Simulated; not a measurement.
# W(100) / 2 × (2 Mo(100), 2 W(100)) / W(100): do interface resistances add?, part 2 of 2

Wanted: transmission through repeats of W(100) / 2 × (2 Mo(100), 2 W(100)) / W(100).

unnamed code; plane-wave DFT, PBE, PAW files; ballistic transport by layer matching (Landauer), zero bias.

So far, transmission per spin nearest the Fermi level: step 2 (with 2 films) 1.12; step 3 (20 atoms, bilayers 3) 1.08.

### Step 4. With 4 films, bilayers 4

The stack now holds 4 films; the k-mesh follows the cell, and the energies span -0.27 to 0.27 eV.

System of this step: W(100) / 4 × (2 Mo(100), 2 W(100)) / W(100). The cell holds 24 atoms: 16 W and 8 Mo. Its edges and angles: a = 3.165 Å, b = 3.165 Å, c = 37.765 Å, α = 90.0°, β = 90.0°, γ = 90.0°. It derives from W and Mo. Regions: lead, 10 atoms (10 W); films, 14 atoms (8 Mo and 6 W). The structure is stacked along c, and the current runs across the ab planes.

Contents of input.yaml:

```yaml
crystal:
  lattice:
    - [3.1648, 0.0, 0.0]
    - [0.0, 3.1648, 0.0]
    - [0.0, 0.0, 37.7651991127]
  atoms:
    - { symbol: W, position: [0.0, 0.0, 0.0209505052] }
    - { symbol: W, position: [0.5, 0.5, 0.0628515156] }
    - { symbol: W, position: [0.0, 0.0, 0.1047525259] }
    - { symbol: W, position: [0.5, 0.5, 0.1466535363] }
    - { symbol: W, position: [0.0, 0.0, 0.1885545467] }
    - { symbol: Mo, position: [0.5, 0.5, 0.2301040415] }
    - { symbol: Mo, position: [0.0, 0.0, 0.2713020208] }
    - { symbol: W, position: [0.5, 0.5, 0.3128515156] }
    - { symbol: W, position: [0.0, 0.0, 0.3547525259] }
    - { symbol: Mo, position: [0.5, 0.5, 0.3963020208] }
    - { symbol: Mo, position: [0.0, 0.0, 0.4375] }
    - { symbol: W, position: [0.5, 0.5, 0.4790494948] }
    - { symbol: W, position: [0.0, 0.0, 0.5209505052] }
    - { symbol: Mo, position: [0.5, 0.5, 0.5625] }
    - { symbol: Mo, position: [0.0, 0.0, 0.6036979792] }
    - { symbol: W, position: [0.5, 0.5, 0.6452474741] }
    - { symbol: W, position: [0.0, 0.0, 0.6871484844] }
    - { symbol: Mo, position: [0.5, 0.5, 0.7286979792] }
    - { symbol: Mo, position: [0.0, 0.0, 0.7698959585] }
    - { symbol: W, position: [0.5, 0.5, 0.8114454533] }
    - { symbol: W, position: [0.0, 0.0, 0.8533464637] }
    - { symbol: W, position: [0.5, 0.5, 0.8952474741] }
    - { symbol: W, position: [0.0, 0.0, 0.9371484844] }
    - { symbol: W, position: [0.5, 0.5, 0.9790494948] }
kpoints:
  mp_grid: { grid: [12, 12, 1] }
hamiltonian:
  xc: pbe
scf:
  occupations: { method: fermi_dirac, width: 0.1 }
output:
  transmission:
    leads: [[0, 1]]
    kmesh: [24, 24]
    e_range: [-0.27, 0.27]
    de: 0.036
  write_potential: true
  write_density: true
  volumetric_format: npy
```

Started as:

```bash
> dft run input.yaml --threads 4 --pin off --max-ram 8192MiB --backend cpu --events-out ev --progress --plain --runs-dir out
```

Numbers of over 12 decimals in the logs are rounded to 6 here.

Log:

```text
[...]
Crystal: 24 atoms, lattice volume = 378.255 Å³
Basis set: ecut = 420 eV, 7439 PW (Γ)
Bands: 202, of which v1, the nominal top of the filled ones, is band 168 counted from 1 (167 counted from 0)
Symmetry: 16 space group operations
[...]
k-points: 28 of 144
[...]
--- Transmission ---
  basis      : 89 plane waves across, 75 finite elements along
  points     : 91, standing for a mesh of 24 x 24
[...]
filled         : 2.7 meV under the level at which it is neutral
    channels       : 1.302083e0 a spin
[...]
slowest decay  : 0.0335 /Å at (0.2500, 0.2500)
  junction   : crystal 0 to crystal 0, 0.70 to 36.88 Å
    transmission   : 1.106165e0 a spin
[...]
resistance     : 1.4212e-4 Ω µm² beyond half of each lead's own
[key lines of the parts left out:]
SCF converged after 7 iterations
Free energy (F): -205805.494170 eV
Fermi energy:    22.181243 eV
```

It took 2.9 min on 4 threads of Arm Neoverse V2, shared host; peak memory 2.5 GiB; 9.8 min of CPU time.

Numbers from this step:

| Quantity | Value |
| --- | --- |
| free energy | -205805.4942 eV |
| energy at zero smearing | -205805.2964 eV |
| Fermi energy | 22.18 eV |
| step of the lead's potential | 1.5 meV |
| ballistic conductance of the lead | 9.68e14 S/m² |
| estimated errors of the lead's conductance | 0, 6.8, 0.2 % (band edges, k-mesh, distance from neutral) |
| lead conductance per cell | 1.251 G₀ |
| conductance of the junction | 8.51e14 S/m² |
| junction conductance per cell | 1.100 G₀ |
| estimated errors of the junction's conductance | 0, 0.2, 6.4, 13.7, 0.2 % (energy step, band edges, k-mesh, leads' steps, distance from neutral) |
| area resistance that the stack adds (contact term taken off, spin by spin) | 0.1421 fΩ m² |

Per spin. Table of transmission, zone mean by energy, zero at the Fermi level:

| energy (eV) | transmission, zone mean |
| --- | --- |
| -0.270 | 1.10 |
| -0.234 | 1.09 |
| -0.198 | 1.09 |
| -0.162 | 1.09 |
| -0.126 | 1.07 |
| -0.090 | 1.06 |
| -0.054 | 1.05 |
| -0.018 | 1.08 |
| 0.018 | 1.11 |
| 0.054 | 1.14 |
| 0.090 | 1.17 |
| 0.126 | 1.23 |
| 0.162 | 1.26 |
| 0.198 | 1.34 |
| 0.234 | 1.37 |
| 0.270 | 1.38 |

The conductance of the junction is 8.5e14 S/m², 1.6 % under the 8.6e14 S/m² of the last finished run, within the error estimates, leads' steps apart, of 6.4 and 6.4 %. The estimate from the leads' steps, 14 %, is larger still.

### Step 5. With 5 films, bilayers 5

The stack now holds 5 films; the k-mesh follows the cell, and the energies span -0.27 to 0.27 eV.

System of this step: W(100) / 5 × (2 Mo(100), 2 W(100)) / W(100). The cell holds 28 atoms: 18 W and 10 Mo. Its edges and angles: a = 3.165 Å, b = 3.165 Å, c = 44.042 Å, α = 90.0°, β = 90.0°, γ = 90.0°. It derives from W and Mo. Regions: lead, 10 atoms (10 W); films, 18 atoms (10 Mo and 8 W). The structure is stacked along c, and the current runs across the ab planes.

Contents of input.yaml:

```yaml
crystal:
  lattice:
    - [3.1648, 0.0, 0.0]
    - [0.0, 3.1648, 0.0]
    - [0.0, 0.0, 44.0416988909]
  atoms:
    - { symbol: W, position: [0.0, 0.0, 0.0179647929] }
    - { symbol: W, position: [0.5, 0.5, 0.0538943787] }
    - { symbol: W, position: [0.0, 0.0, 0.0898239646] }
    - { symbol: W, position: [0.5, 0.5, 0.1257535504] }
    - { symbol: W, position: [0.0, 0.0, 0.1616831362] }
    - { symbol: Mo, position: [0.5, 0.5, 0.1973113019] }
    - { symbol: Mo, position: [0.0, 0.0, 0.2326380474] }
    - { symbol: W, position: [0.5, 0.5, 0.2682662131] }
    - { symbol: W, position: [0.0, 0.0, 0.3041957989] }
    - { symbol: Mo, position: [0.5, 0.5, 0.3398239646] }
    - { symbol: Mo, position: [0.0, 0.0, 0.3751507101] }
    - { symbol: W, position: [0.5, 0.5, 0.4107788757] }
    - { symbol: W, position: [0.0, 0.0, 0.4467084616] }
    - { symbol: Mo, position: [0.5, 0.5, 0.4823366272] }
    - { symbol: Mo, position: [0.0, 0.0, 0.5176633728] }
    - { symbol: W, position: [0.5, 0.5, 0.5532915384] }
    - { symbol: W, position: [0.0, 0.0, 0.5892211243] }
    - { symbol: Mo, position: [0.5, 0.5, 0.6248492899] }
    - { symbol: Mo, position: [0.0, 0.0, 0.6601760354] }
    - { symbol: W, position: [0.5, 0.5, 0.6958042011] }
    - { symbol: W, position: [0.0, 0.0, 0.7317337869] }
    - { symbol: Mo, position: [0.5, 0.5, 0.7673619526] }
    - { symbol: Mo, position: [0.0, 0.0, 0.8026886981] }
    - { symbol: W, position: [0.5, 0.5, 0.8383168638] }
    - { symbol: W, position: [0.0, 0.0, 0.8742464496] }
    - { symbol: W, position: [0.5, 0.5, 0.9101760354] }
    - { symbol: W, position: [0.0, 0.0, 0.9461056213] }
    - { symbol: W, position: [0.5, 0.5, 0.9820352071] }
kpoints:
  mp_grid: { grid: [12, 12, 1] }
hamiltonian:
  xc: pbe
scf:
  occupations: { method: fermi_dirac, width: 0.1 }
output:
  transmission:
    leads: [[0, 1]]
    kmesh: [24, 24]
    e_range: [-0.27, 0.27]
    de: 0.036
  write_potential: true
  write_density: true
  volumetric_format: npy
```

Log:

```text
[...]
Crystal: 28 atoms, lattice volume = 441.120 Å³
Basis set: ecut = 420 eV, 8667 PW (Γ)
Bands: 236, of which v1, the nominal top of the filled ones, is band 196 counted from 1 (195 counted from 0)
Symmetry: 16 space group operations
[...]
k-points: 28 of 144
[...]
--- Transmission ---
  basis      : 89 plane waves across, 87 finite elements along
  points     : 91, standing for a mesh of 24 x 24
[...]
filled         : 19.3 meV under the level at which it is neutral
    channels       : 1.246528e0 a spin
[...]
slowest decay  : 0.0101 /Å at (0.2917, 0.2917)
  junction   : crystal 0 to crystal 0, 0.70 to 43.16 Å
    transmission   : 1.100070e0 a spin
[...]
resistance     : 1.4523e-4 Ω µm² beyond half of each lead's own
[key lines of the parts left out:]
SCF converged after 7 iterations
Free energy (F): -236487.225935 eV
Fermi energy:    22.131432 eV
```

Run time: 4 min. Hardware: 4 threads; peak memory 3.3 GiB; 12 min of CPU time.

This step gave:

| Quantity | Value |
| --- | --- |
| free energy | -236487.2259 eV |
| energy at zero smearing | -236487.0003 eV |
| Fermi energy | 22.13 eV |
| ballistic conductance of the lead | 9.55e14 S/m² |
| estimated errors of the lead's conductance | 0, 6.7, 1.6 % (band edges, k-mesh, distance from neutral) |
| lead conductance per cell | 1.234 G₀ |
| conductance of the junction | 8.39e14 S/m² |
| junction conductance per cell | 1.084 G₀ |
| estimated errors of the junction's conductance | 0.1, 0.3, 6.8, 0.5, 1.3 % (energy step, band edges, k-mesh, leads' steps, distance from neutral) |
| area resistance that the stack adds (contact term taken off, spin by spin) | 0.1452 fΩ m² |

Per spin. Transmission, zone mean against energy, zero at the Fermi level:

| energy (eV) | transmission, zone mean |
| --- | --- |
| -0.270 | 1.09 |
| -0.234 | 1.11 |
| -0.198 | 1.10 |
| -0.162 | 1.07 |
| -0.126 | 1.08 |
| -0.090 | 1.04 |
| -0.054 | 1.04 |
| -0.018 | 1.07 |
| 0.018 | 1.10 |
| 0.054 | 1.11 |
| 0.090 | 1.15 |
| 0.126 | 1.21 |
| 0.162 | 1.24 |
| 0.198 | 1.28 |
| 0.234 | 1.34 |
| 0.270 | 1.38 |

The conductance of the junction is 8.4e14 S/m², 1.4 % under the 8.5e14 S/m² of the last finished run, within the error estimates, leads' steps apart, of 6.4 and 6.8 %.

### Step 6. Cost and result by level

Times are for 4 threads of Arm Neoverse V2, shared host. The runs compared:

| no. | bilayers | area resistance that the stack adds (contact term taken off, spin by spin) (fΩ m²) | conductance of the junction (S/m²) | time | memory (GiB) |
| --- | --- | --- | --- | --- | --- |
| 1 | 2 | 0.1008 | 8.68e14 | 5.1 min | 1.3 |
| 2 | 3 | 0.09459 | 8.65e14 | 2.5 min | 1.9 |
| 3 | 4 | 0.1421 | 8.51e14 | 2.9 min | 2.5 |
| 4 | 5 | 0.1452 | 8.39e14 | 4 min | 3.3 |

### Step 7. With 3 films

The run is repeated with changed settings as a check of sensitivity.

This step: plane-wave DFT, PBE, PAW files; ballistic transport by layer matching (Landauer), zero bias; changed: kpoints.mp_grid.shift = [0.5, 0.5, 0.0], scf.mixing.algorithm = "anderson", scf.mixing.beta = 0.1.

System of this step: W(100) / 3 × (2 Mo(100), 2 W(100)) / W(100). The cell holds 20 atoms: 14 W and 6 Mo. Cell: a = 3.165 Å, b = 3.165 Å, c = 31.489 Å, α = 90.0°, β = 90.0°, γ = 90.0°. It derives from W and Mo. Regions: lead, 10 atoms (10 W); films, 10 atoms (6 Mo and 4 W). The structure is stacked along c, and the current runs across the ab planes.

Contents of input.yaml:

```yaml
crystal:
  lattice:
    - [3.1648, 0.0, 0.0]
    - [0.0, 3.1648, 0.0]
    - [0.0, 0.0, 31.4886993345]
  atoms:
    - { symbol: W, position: [0.0, 0.0, 0.0251264745] }
    - { symbol: W, position: [0.5, 0.5, 0.0753794234] }
    - { symbol: W, position: [0.0, 0.0, 0.1256323724] }
    - { symbol: W, position: [0.5, 0.5, 0.1758853213] }
    - { symbol: W, position: [0.0, 0.0, 0.2261382703] }
    - { symbol: Mo, position: [0.5, 0.5, 0.2759696376] }
    - { symbol: Mo, position: [0.0, 0.0, 0.3253794234] }
    - { symbol: W, position: [0.5, 0.5, 0.3752107908] }
    - { symbol: W, position: [0.0, 0.0, 0.4254637397] }
    - { symbol: Mo, position: [0.5, 0.5, 0.4752951071] }
    - { symbol: Mo, position: [0.0, 0.0, 0.5247048929] }
    - { symbol: W, position: [0.5, 0.5, 0.5745362603] }
    - { symbol: W, position: [0.0, 0.0, 0.6247892092] }
    - { symbol: Mo, position: [0.5, 0.5, 0.6746205766] }
    - { symbol: Mo, position: [0.0, 0.0, 0.7240303624] }
    - { symbol: W, position: [0.5, 0.5, 0.7738617297] }
    - { symbol: W, position: [0.0, 0.0, 0.8241146787] }
    - { symbol: W, position: [0.5, 0.5, 0.8743676276] }
    - { symbol: W, position: [0.0, 0.0, 0.9246205766] }
    - { symbol: W, position: [0.5, 0.5, 0.9748735255] }
kpoints:
  mp_grid: { grid: [12, 12, 1], shift: [0.5, 0.5, 0.0] }
hamiltonian:
  xc: pbe
scf:
  occupations: { method: fermi_dirac, width: 0.1 }
  mixing: { algorithm: anderson, beta: 0.1 }
output:
  transmission:
    leads: [[0, 1]]
    kmesh: [24, 24]
    e_range: [-0.27, 0.27]
    de: 0.036
  write_potential: true
  write_density: true
  volumetric_format: npy
```

Log:

```text
[...]
Crystal: 20 atoms, lattice volume = 315.390 Å³
Basis set: ecut = 420 eV, 6209 PW (Γ)
Bands: 168, of which v1, the nominal top of the filled ones, is band 140 counted from 1 (139 counted from 0)
Symmetry: 16 space group operations
[...]
k-points: 21 of 144
[...]
SCF iter   1: F=—  HF=-175123.750808 eV  |F-HF|=—  |Δ(HF+E_count)|=         —  Δρ=3.25e-3  dr2=1.85e0  ethr=1.77e-3  ⟨swp⟩=4.2  Hψ=12951  notcnv=0
[...]
SCF iter  13: F=-175123.730736 eV  HF=-175123.730736 eV  |F-HF|=9.60e-10  |Δ(HF+E_count)|=   5.77e-8  Δρ=3.40e-6  dr2=2.24e-8  ethr=3.57e-11  ⟨swp⟩=2.7  Hψ=8624  notcnv=0
SCF 1 converged in 13 iterations: F = -175123.730736 eV  dr2 = 2.24e-8
[...]
transmission: 574 of 5733 steps passed
transmission: 1147 of 5733 steps passed
[...]
transmission: 5733 of 5733 steps passed
SCF converged after 13 iterations
Stability not checked: this state was not tested for a lower state beside it, because the mixer in use, unlike msr1, does not test its closes by its own steps (another_mixer; see scf.mixing.algorithm and scf.lower_state_search)
Free energy (F): -175123.730736 eV
[...]
Internal energy: -175123.372043 eV  (E = F + TS)
E sigma→0 (E₀):  -175123.551390 eV
Entropy (-TS):   -0.358694 eV (-17.935 meV/atom)
Fermi energy:    22.188716 eV
[...]
--- Band table (eV; the first three rows and the last of 21) ---
  k-point 0: bands = [... 136 lower, 21.5472, 21.6129, 21.7120, 21.7317, 22.0157, 22.0319, 22.0648, 22.0980, ... 24 higher]
  k-point 1: bands = [... 136 lower, 22.0057, 22.0583, 22.1274, 22.1343, 22.1390, 22.1624, 22.1912, 22.2050, ... 24 higher]
  k-point 2: bands = [... 136 lower, 22.0193, 22.0269, 22.0873, 22.1423, 22.5518, 22.5599, 22.5807, 22.6716, ... 24 higher]
  k-point 20: bands = [... 136 lower, 22.4296, 22.5316, 22.7387, 22.9316, 23.8197, 23.9132, 24.0048, 24.0323, ... 24 higher]
--- Transmission ---
  basis      : 89 plane waves across, 63 finite elements along
  points     : 91, standing for a mesh of 24 x 24
[...]
filled         : 28.3 meV under the level at which it is neutral
    channels       : 1.246528e0 a spin
[...]
slowest decay  : 0.0192 /Å at (0.2917, 0.2500)
  junction   : crystal 0 to crystal 0, 0.70 to 30.60 Å
    transmission   : 1.143823e0 a spin
[...]
resistance     : 9.4123e-5 Ω µm² beyond half of each lead's own
```

Wall time 2.7 min (4 threads); peak memory 1.7 GiB.

This step gave:

- free energy: -175123.7307 eV
- energy at zero smearing: -175123.5514 eV
- Fermi energy: 22.19 eV
- step of the lead's potential: 2.3 meV
- ballistic conductance of the lead: 9.48e14 S/m²
- estimated errors of the lead's conductance: 0, 6.7, 2.3 % (band edges, k-mesh, distance from neutral)
- lead conductance per cell: 1.225 G₀
- conductance of the junction: 8.70e14 S/m²
- junction conductance per cell: 1.125 G₀
- estimated errors of the junction's conductance: 0.4, 0.5, 6.5, 0.8, 1.7 % (energy step, band edges, k-mesh, leads' steps, distance from neutral)
- area resistance that the stack adds (contact term taken off, spin by spin): 0.09412 fΩ m²

Per spin. Transmission, zone mean against energy, zero at the Fermi level:

| energy (eV) | transmission, zone mean |
| --- | --- |
| -0.270 | 1.10 |
| -0.234 | 1.12 |
| -0.198 | 1.12 |
| -0.162 | 1.12 |
| -0.126 | 1.12 |
| -0.090 | 1.09 |
| -0.054 | 1.09 |
| -0.018 | 1.10 |
| 0.018 | 1.14 |
| 0.054 | 1.15 |
| 0.090 | 1.19 |
| 0.126 | 1.23 |
| 0.162 | 1.27 |
| 0.198 | 1.30 |
| 0.234 | 1.37 |
| 0.270 | 1.43 |

With the changed settings the conductance of the junction moves by 0.62 % from the earlier run's 8.6e14 S/m².

### Step 8. Outcome

```
area resistance, 2 films : 0.101 fΩ m²
area resistance, 3 films : 0.0946 fΩ m²
area resistance, 4 films : 0.142 fΩ m²
area resistance, 5 films : 0.145 fΩ m²
```

The stack adds 0.10 fΩ m² with 2 films and 0.15 fΩ m² with 5. From 3 to 5 films it grows by 54 %, though no single step exceeds the two runs' error estimates together. The last film adds 0.0031 fΩ m², against 0.050 per film at the start: coherent reflections don't add like series resistors. Atoms sit on ideal sites and aren't relaxed. Spin-orbit coupling is left out, which matters for W. The program's estimate of the error from the leads' steps alone runs to 96 %, although the steps are small; only longer leads would test it. Mo(100) is stretched by 0.57 % in plane to fit W(100), at its own atomic volume.

[Logs are printed without paths, hosts, clocks, repeated set-up lines and the standing remarks that a program may print on its own settings, such as how far it seeks lower states.]

[Hosts, paths, dates, database ids (printed as entryN), source tags and the programs' standing remarks are cut or masked in the printed files.]
